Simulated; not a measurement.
**CsH (rocksalt (001) film, 2 layers): band gap by G0W0 on LDA**

How far does one-shot GW move the LDA gap of CsH (rocksalt (001) film, 2 layers)?

Calculated with an electronic-structure code; LDA, then G0W0 on it, plane waves, PAW.

## 1. Starting point

The cell holds 4 atoms: 2 Cs and 2 H. Cell: a = 4.509 Å, b = 4.509 Å, c = 33.600 Å, α = 90.0°, β = 90.0°, γ = 90.0°. It derives from CsH. Vacuum lies along c.

The start is a generated structure, not a measured one. Spin-orbit coupling is left out unless a step names it. The default PAW set here is soft_2. Its files were made with PBE. The Coulomb interaction is cut off across the vacuum.

## 2. Relaxation

The structure is relaxed first.

This step: DFT, LDA, plane waves, PAW.

input.yaml

```yaml
crystal:
  lattice:
    - [4.5085128368, 0.0, 0.0]
    - [0.0, 4.5085128368, 0.0]
    - [0.0, 0.0, 33.6]
  atoms:
    - { symbol: Cs, position: [0.0, 0.0, 0.4525595238] }
    - { symbol: H, position: [0.5, 0.5, 0.4525595238] }
    - { symbol: Cs, position: [0.5, 0.5, 0.5474404762] }
    - { symbol: H, position: [0.0, 0.0, 0.5474404762] }
  periodic: [true, true, false]
kpoints:
  mp_grid: { grid: [6, 6, 1] }
hamiltonian:
  xc: lda
scf:
  occupations: { method: fermi_dirac, width: 0.02 }
relax:
  f_tol: 0.02
  max_steps: 100
output:
  write_density: true
  write_potential: true
  elf: true
  volumetric_format: npy
```

Launch:

```bash
dft run input.yaml --threads 4 --pin off --max-ram 17510MiB --backend cpu --events-out ev --progress --plain --runs-dir out
```

Numbers of over 12 decimals in the logs are rounded to 6 here.

What it wrote:

```text
Engine: dft, aarch64-unknown-linux-gnu
Pseudopotentials: kind: paw
Pseudopotential: Cs, paw, valence charge 9, recommended cutoff 420 eV (normal), Cs.paw
Pseudopotential: H, paw, valence charge 1, recommended cutoff 420 eV (normal), H.paw
Functional definition: SPW92
  exchange = slater_x
  correlation = pw_c
Crystal: 4 atoms, lattice volume = 682.977 Å³
Basis set: ecut = 420 eV, 13409 PW (Γ)
Bands: 14, of which v1, the nominal top of the filled ones, is band 10 counted from 1 (9 counted from 0)
Symmetry: 16 space group operations
Space group: P4/nmm (ITA 129), of the structure as read, at distance tolerance 8.8e-5 Å
k-points: 10 of 36
Non-local potential: Cs, projectors of the file, l = 0: 3, l = 1: 2, l = 2: 2, l = 3: 2
Non-local potential: H, projectors of the file, l = 0: 2, l = 1: 1
PAW form: soft (Blöchl's): semilocal exchange-correlation on the pseudo side does not see the compensation charge
PAW frozen core: Cs, regenerated for the run's functional, and the local potential with it (the file was generated under x = pbe(κ = 0.804, μ = 0.219515), c = pbe(β = 0.066725))
PAW one-centre angular grid: Cs, 194 points (default); XC on 64 Gauss nodes
PAW one-centre angular grid: H, 110 points (default); XC on 64 Gauss nodes
Initial density: superposition of atomic densities (neutral atoms: chi_scale 0, normalization atom), corrected by the library's trained network
Initial wavefunctions: pseudopotential atomic-orbital guess
Functional: x = slater, c = lda
SCF iter   1: F=—  HF=-11041.415079 eV  |F-HF|=—  |Δ(HF+E_count)|=         —  Δρ=3.46e-3  dr2=9.74e-2  ethr=1.77e-3  ⟨swp⟩=14.9  Hψ=1457  notcnv=0
preconditioner: auto → Resta (q_TF=auto, 1.515 Å⁻¹)  ε∞=1.3  [insulator: Δε(μ)=2.329 eV  Ē_g=9.801 eV  σ=0.020 eV  W_gap=1.00  n_scr=44 (ndim 8)  ℏωp=5.7 eV  f_vac=0.766  D(μ)=0.00/eV (n_scr^D=0)  ε∞_Penn≈1.3  vacuum switching on, ρ_ref=7.0e-3 e/Å³]
SCF iter   2: F=—  HF=-11041.382435 eV  |F-HF|=—  |Δ(HF+E_count)|=   3.26e-2  Δρ=6.75e-4  dr2=2.85e-3  ethr=4.87e-4  ⟨swp⟩=2.2  Hψ=278  notcnv=0
SCF iter   3: F=—  HF=-11041.382453 eV  |F-HF|=—  |Δ(HF+E_count)|=   1.75e-5  Δρ=2.00e-4  dr2=2.76e-4  ethr=1.43e-5  ⟨swp⟩=3.7  Hψ=300  notcnv=0
SCF iter   4: F=—  HF=-11041.382849 eV  |F-HF|=—  |Δ(HF+E_count)|=   3.96e-4  Δρ=6.71e-5  dr2=6.32e-5  ethr=1.38e-6  ⟨swp⟩=3.8  Hψ=333  notcnv=0
iter 5 did not close the SCF: its close was put off for the readings that it lacked (scf_convergence_deferred on its scf_iter line)
SCF iter   5: F=-11041.382826 eV  HF=-11041.382829 eV  |F-HF|=2.70e-6  |Δ(HF+E_count)|=   2.08e-5  Δρ=1.85e-5  dr2=3.73e-6  ethr=3.16e-7  ⟨swp⟩=2.2  Hψ=236  notcnv=0
SCF iter   6: F=-11041.382826 eV  HF=-11041.382827 eV  |F-HF|=9.93e-7  |Δ(HF+E_count)|=   1.21e-6  Δρ=1.22e-5  dr2=1.51e-6  ethr=1.86e-8  ⟨swp⟩=10.8  Hψ=1189  notcnv=0
SCF 1 converged in 6 iterations: F = -11041.382826 eV  dr2 = 1.51e-6
  greatest PAW one-centre occupation: 0.929 electrons in one spin orbital (limit 2), on the Cs atom at site 2 (counted from 0), in its partial waves of l = 0
relax step   1: F+E_penalty+E_count = -11041.38282642 eV  Δ(F+E_penalty+E_count) = +0.000e0 eV  max|allowed force component| = 1.608e-1 eV/Å  Δτ_max = 0.0000 Å  (6 SCF iters, dr2 threshold 1.00e-5 eV, accepted)
[...]
relax step   2: F+E_penalty+E_count = -11041.41870799 eV  Δ(F+E_penalty+E_count) = -3.588e-2 eV  max|allowed force component| = 9.425e-2 eV/Å  Δτ_max = 0.1961 Å  (5 SCF iters, dr2 threshold 1.62e-6 eV, accepted)
[...]
relax step   3: F+E_penalty+E_count = -11041.41649475 eV  Δ(F+E_penalty+E_count) = +2.213e-3 eV  max|allowed force component| = 1.185e-1 eV/Å  Δτ_max = 0.1135 Å  (5 SCF iters, dr2 threshold 5.55e-7 eV, rejected (line search))
[...]
relax step   4: F+E_penalty+E_count = -11041.42393824 eV  Δ(F+E_penalty+E_count) = -5.230e-3 eV  max|allowed force component| = 4.818e-3 eV/Å  Δτ_max = 0.0526 Å  (5 SCF iters, accepted)
NSCF: frozen V_eff on 10 k-points
the band table was solved once a step of the walk had ended and its energy, with any forces and stress, was formed, with the checks that follow a solve (1537 applications of the Hamiltonian). They found nothing against the state; the energy, forces and stress were not computed again (output.eigenvalues in the input reference)
WARN: The output density's exchange-correlation potential varies sharply where the density is thin. Do not read a vacuum level from v_tot or v_xc, or from such a field of the output density. On a cell that repeats whose density bears no net charge and no dipole along the vacuum's axis use v_es (v_loc + v_h of the components); under efield.dipole_correction with no amplitude use v_es + v_field, which holds any externa [...]
SCF converged after 5 iterations
Free energy (F): -11041.423938 eV
Harris-Foulkes:  -11041.423938 eV  (|F-HF|=8.64e-9)
Internal energy: -11041.423938 eV  (E = F + TS)
E sigma→0 (E₀):  -11041.423938 eV
Fermi energy:    -2.120350 eV
--- Per-component energies (eV) ---
  E_band       = -253.939776
  E_kinetic    = 309.144772
  E_local      = -12203.568370  (includes V_loc(G=0)·N_el)
  E_nonlocal   = 67.529829
  E_hartree    = 5947.530294
  E_xc         = -362.138782
  E_vxc        = -274.793991  (∫ρ·V_xc dr)
  E_paw        = -9806.546471  (= ΣΔE_a)
  E_vpaw       = -47.316090  (= ΣTr[D̂ρ^β])
  E_aug_tail   = -0.002019  (compensation charges beyond the density's cutoff)
  E_ewald      = 5006.085695
  E_core_change = 0.541113  (= ΣΔE_core)
  E_smearing   = -0.000000  (= −TS)
  E_closure    = 0.000000  (closes the sum)
  Σ components = -11041.423938   (vs F -11041.423938, Δ=0.00e0)
--- Forces (eV/Å), atoms counted from 1 ---
  atom   1  Cs     0.00000000     0.00000000     0.00458094
  atom   2  H      0.00000000     0.00000000     0.00481765
  atom   3  Cs     0.00000000     0.00000000    -0.00458094
  atom   4  H      0.00000000     0.00000000    -0.00481765
  max |Σ_I F_I| component: 8.67e-19 eV/Å
--- Band table (eV; the first three rows and the last of 10) ---
  k-point 0: bands = [... 6 lower, -11.2865, -11.2865, -4.6887, -4.2798, -0.8601 (-0.8602°), -0.5495 (-0.5502°), -0.0498, 0.2945]
  k-point 1: bands = [... 6 lower, -11.3989, -11.2870, -4.4219, -4.0619, -0.7781 (-0.7781°), -0.3901 (-0.3906°), 0.0998, 0.4836]
  k-point 2: bands = [... 6 lower, -11.3846, -11.2967, -3.8283, -3.5989, -0.7985 (-0.7985°), -0.1162 (-0.1162°), 0.0473, 0.3016]
  k-point 9: bands = [... 6 lower, -11.6011, -11.6011, -4.1332, -4.1332, 0.1352, 0.1352, 1.4770, 1.4770]
  ° read free of the cell's end (the report's vacuum.weakly_bound_levels)
--- Relaxed structure (4 steps of the walk, 3 accepted, 0 SCFs on fresh bases) ---
  F+E_penalty+E_count = -11041.42393824 eV   max|allowed force component| = 4.818e-3 eV/Å
  cell:  # Å, volume = 682.9767 Å³
    - [4.5085128368, 0.0, 0.0]
    - [0.0, 4.5085128368, 0.0]
    - [0.0, 0.0, 33.6]
  atoms:
    - { symbol: Cs, position: [0, 0, 0.454553] }
    - { symbol: H, position: [0.5, 0.5, 0.458227] }
    - { symbol: Cs, position: [0.5, 0.5, 0.545447] }
    - { symbol: H, position: [0, 0, 0.541773] }
```

The job ended after 7.4 s (4 threads of Arm Neoverse V2, shared host; peak memory 0.74 GiB; 24 s of CPU time).

Relaxation path:

```tsv
step	energy less that of the first step (eV)	largest force component (eV/Å)
1	0.0000	0.1608
2	-0.0359	0.0942
3	-0.0337	0.1185
4	-0.0411	0.0048
```

Relaxation step 3 was tried and not accepted.

The run keeps the 16 symmetry operations that it works with, so distortions that break them were not tested.

The atoms that moved most (Å):

```tsv
atom	dx	dy	dz	length
H4	0.000	0.000	-0.190	0.190
H2	0.000	0.000	0.190	0.190
Cs1	0.000	0.000	0.067	0.067
Cs3	0.000	0.000	-0.067	0.067
```

The relaxed structure:

```cif
data_structure
_symmetry_space_group_name_H-M 'P 1'
_symmetry_Int_Tables_number 1
_cell_length_a 4.5085
_cell_length_b 4.5085
_cell_length_c 33.6000
_cell_angle_alpha 90.000
_cell_angle_beta 90.000
_cell_angle_gamma 90.000
_cell_volume 682.98
loop_
_atom_site_label
_atom_site_type_symbol
_atom_site_fract_x
_atom_site_fract_y
_atom_site_fract_z
_atom_site_occupancy
Cs1 Cs 0.00000 0.00000 0.45455 1
H2 H 0.50000 0.50000 0.45823 1
Cs3 Cs 0.50000 0.50000 0.54545 1
H4 H 0.00000 0.00000 0.54177 1
```

The program's warnings for this run: xc potential rough in thin density.

## 3. Bands along the symmetry lines

Levels along a band path and on the mesh show where this functional puts the band edges.

The cell differs from the one that the last finished run ended in (c 33.600 → 29.300 Å).

input.yaml

```yaml
crystal:
  lattice:
    - [4.5085128368, 0.0, 0.0]
    - [0.0, 4.5085128368, 0.0]
    - [0.0, 0.0, 29.3]
  atoms:
    - { symbol: Cs, position: [0.0, 0.0, 0.4478835981] }
    - { symbol: H, position: [0.5, 0.5, 0.4520968075] }
    - { symbol: Cs, position: [0.5, 0.5, 0.5521164019] }
    - { symbol: H, position: [0.0, 0.0, 0.5479031925] }
  periodic: [true, true, false]
kpoints:
  mp_grid: { grid: [4, 4, 1] }
  band_path:
    path: [[0, 0, 0], [0.5, 0, 0], [0.5, 0.5, 0], [0, 0.5, 0], [0, 0, 0]]
    npoints: 10
hamiltonian:
  xc: lda
scf:
  occupations: { method: fermi_dirac, width: 0.02 }
  n_extra_bands: 5
output:
  eigenvalues: true
  forces: true
  stress: true
  write_density: true
  write_potential: true
  elf: true
  volumetric_format: npy
```

What it wrote:

```text
[...]
Crystal: 4 atoms, lattice volume = 595.572 Å³
Basis set: ecut = 420 eV, 11681 PW (Γ)
Bands: 15, of which v1, the nominal top of the filled ones, is band 10 counted from 1 (9 counted from 0)
Symmetry: 16 space group operations
[...]
k-points: 6 of 16
[...]
SCF iter   1: F=—  HF=-11041.447649 eV  |F-HF|=—  |Δ(HF+E_count)|=         —  Δρ=3.44e-3  dr2=7.70e-2  ethr=1.77e-3  ⟨swp⟩=13.7  Hψ=893  notcnv=0
[...]
SCF iter   7: F=-11041.422837 eV  HF=-11041.422837 eV  |F-HF|=2.71e-9  |Δ(HF+E_count)|=   1.19e-7  Δρ=7.01e-7  dr2=3.63e-9  ethr=5.00e-10  ⟨swp⟩=21.3  Hψ=889  notcnv=0
SCF 1 converged in 7 iterations: F = -11041.422837 eV  dr2 = 3.63e-9
[...]
NSCF: frozen V_eff on 41 k-points
[...]
SCF converged after 7 iterations
Free energy (F): -11041.422837 eV
[...]
Internal energy: -11041.422837 eV  (E = F + TS)
E sigma→0 (E₀):  -11041.422837 eV
Fermi energy:    -2.117649 eV
[...]
--- Forces (eV/Å), atoms counted from 1 ---
  atom   1  Cs     0.00000000     0.00000000     0.00310356
  atom   2  H     -0.00000000     0.00000000     0.00613457
  atom   3  Cs     0.00000000     0.00000000    -0.00310356
  atom   4  H     -0.00000000     0.00000000    -0.00613457
  max |Σ_I F_I| component: 3.16e-30 eV/Å
--- 2D stress c σ (N/m, compression-positive) ---
       -1.119267       0.000000       0.000000
        0.000000      -1.119267       0.000000
        0.000000       0.000000       0.000000
  P = ½ c Tr σ = -1.1193 N/m
--- Band table (eV; the first three rows and the last of 6) ---
  k-point 0: bands = [... 6 lower, -11.2863, -11.2863, -4.6877, -4.2786, -0.8594 (-0.8601°), -0.5467 (-0.5499°), -0.0495 (-0.0494°), 0.4873, ... 1 higher]
  k-point 1: bands = [... 6 lower, -11.4133, -11.2895, -4.1391, -3.8350, -0.7472 (-0.7473°), -0.2030 (-0.2047°), 0.1848 (0.1815°), 0.4342, ... 1 higher]
  k-point 2: bands = [... 6 lower, -11.3294, -11.3294, -3.3991, -3.3991, -0.8029, -0.8029, 0.4415, 0.4415, ... 1 higher]
  k-point 5: bands = [... 6 lower, -11.6009, -11.6009, -4.1320, -4.1320, 0.1356, 0.1356, 1.4772, 1.4772, ... 1 higher]
  ° read free of the cell's end (the report's vacuum.weakly_bound_levels)
```

Run time: 4.6 s. Hardware: 4 threads; peak memory 0.71 GiB; 16 s of CPU time.

Reading the cycles: dr2 is the Hartree energy of the density residual (eV), the measure of convergence; HF is the Harris–Foulkes estimate of the energy, which meets the free energy F at convergence.

Numbers from this step:

```
filled bands                    : 10
gap                             : 2.530 eV
valence top at                  : k = (0.450, 0.000, 0.000)
conduction bottom at            : k = (0.450, 0.000, 0.000)
least direct gap                : 2.530 eV
cell height                     : 29.30 Å
thickness between outer atoms   : 3.054 Å
ionisation potential (top face) : 3.392 eV
electron affinity (top face)    : 0.8619 eV
```

Over mesh and path the gap is 2.530 eV, direct, at k = (0.450, 0.000, 0.000). On the 4×4×1 mesh alone the same run gives 2.540 eV, so that mesh misses an edge of LDA: 2.540 − 2.530 = +0.010 eV. The program's warnings for this run: xc potential rough in thin density.

The electronic bands at the labelled points (eV, zero at the top of the highest nominally filled band):

```tsv
point	band 7	band 8	band 9	band 10	band 11	band 12	band 13	band 14
Γ	-7.89	-7.89	-1.30	-0.89	2.53	2.85	3.34	3.88
halfway	-8.02	-7.90	-0.75	-0.44	2.65	3.19	3.58	3.83
X	-7.94	-7.94	-0.01	-0.01	2.59	2.59	3.83	3.83
halfway	-8.09	-8.09	-0.40	-0.40	3.25	3.25	4.21	4.21
S	-8.21	-8.21	-0.74	-0.74	3.53	3.53	4.87	4.87
halfway	-8.09	-8.09	-0.40	-0.40	3.25	3.25	4.21	4.21
Y	-7.94	-7.94	-0.01	-0.01	2.59	2.59	3.83	3.83
halfway	-8.02	-7.90	-0.75	-0.44	2.65	3.19	3.58	3.83
Γ	-7.89	-7.89	-1.30	-0.89	2.53	2.85	3.34	3.88
```

The electronic bands as a text plot (rows in eV, shown from -8.0 to 4.0 only):

```
    3.7 |++++ +++++++++++++     ++++++++++      ++++++++++++  +++
    3.2 |+++++++++++        ++++          ++++        +++++++++++
    2.7 |+++++++++++++++++++                  +++++++++++++++++++
    2.2 |
    1.7 |
    1.2 |
    0.7 |
    0.2 |            *                              *
   -0.3 |      ****************            ****************
   -0.8 |*********             ************             *********
   -1.3 |*****                                              *****
   -1.8 |
   -2.3 |
   -2.8 |
   -3.3 |
   -3.8 |
   -4.3 |
   -4.8 |
   -5.3 |
   -5.8 |
   -6.3 |
   -6.8 |
   -7.3 |
   -7.8 |******************                     *****************
         Γ             X             S             Y            Γ
```

ELF in the ca plane at fractional y = 0.000, with atoms of Cs and H within 0.2 Å of it. It is the smooth field of the valence electrons, not physical close to the nuclei.

Ten even steps from '0' (0.00 × 1e-1) to '9' (9.99 × 1e-1), each cell a mean:
```
00000000000000002578721686149999999975200000
00000000000000001468877885139999998642000000
00000000000000000146888862027888754210000000
00000000000000000013455420002332110000000000
00000000000000000000011000000000000000000000
00000000000000000000000000000000000000000000
00000000000000000000000000000000000000000000
00000000000000000001233210000110000000000000
00000000000000000125677751014665431100000000
00000000000000000367888874038999986421000000
00000000000000002578854786149999999863100000
00000000000000002588600486249999999985200000
```
Columns run along c (16.0 Å, from fractional 0.18 to 0.72 of the cell), rows up along a (4.5 Å). Atoms in or near the plane, at fractional coordinates: Cs at (0.45, 0.00), H at (0.55, 0.00).

Valence density in the ca plane at fractional y = 0.000, with atoms of Cs and H within 0.2 Å of it. It is the smooth field of the valence electrons, not physical close to the nuclei.

Values in units of 1e-1 e/Å³, 7 rows by 16 columns, each cell a mean:
```
0.0 0.0 0.0 0.0 0.0 0.0 1.2 8.7 8.8 2.1 3.1 3.1 0.3 0.0 0.0 0.0
0.0 0.0 0.0 0.0 0.0 0.0 0.4 4.1 4.7 0.7 0.7 0.7 0.1 0.0 0.0 0.0
0.0 0.0 0.0 0.0 0.0 0.0 0.1 0.5 0.5 0.2 0.2 0.2 0.1 0.0 0.0 0.0
0.0 0.0 0.0 0.0 0.0 0.0 0.0 0.2 0.2 0.1 0.1 0.2 0.1 0.0 0.0 0.0
0.0 0.0 0.0 0.0 0.0 0.0 0.1 1.0 1.1 0.2 0.3 0.3 0.1 0.0 0.0 0.0
0.0 0.0 0.0 0.0 0.0 0.0 0.6 6.2 7.0 1.0 1.1 1.1 0.2 0.0 0.0 0.0
0.0 0.0 0.0 0.0 0.0 0.0 1.5 8.2 7.7 2.4 4.4 4.4 0.3 0.0 0.0 0.0
```
Columns run along c (16.0 Å, from fractional 0.18 to 0.72 of the cell), rows up along a (4.5 Å). Atoms in or near the plane, at fractional coordinates: Cs at (0.45, 0.00), H at (0.55, 0.00).

(Part 1 of 2 ends here.)

[Paths, hosts, dates, memory and timing lines, banners, echoed tables and standing remarks are left out of the program output.]

[Logs are printed without paths, hosts, clocks, repeated set-up lines and the standing remarks that a program may print on its own settings, such as how far it seeks lower states.]

[Runs of the session that timed out or met a known fault of the program may be left out.]

[Cells called generated may have been cut or substituted from an entry of the Crystallography Open Database or the Materials Project.]

[Hosts, paths, dates, database ids (printed as entryN), source tags and the programs' standing remarks are cut or masked in the printed files.]
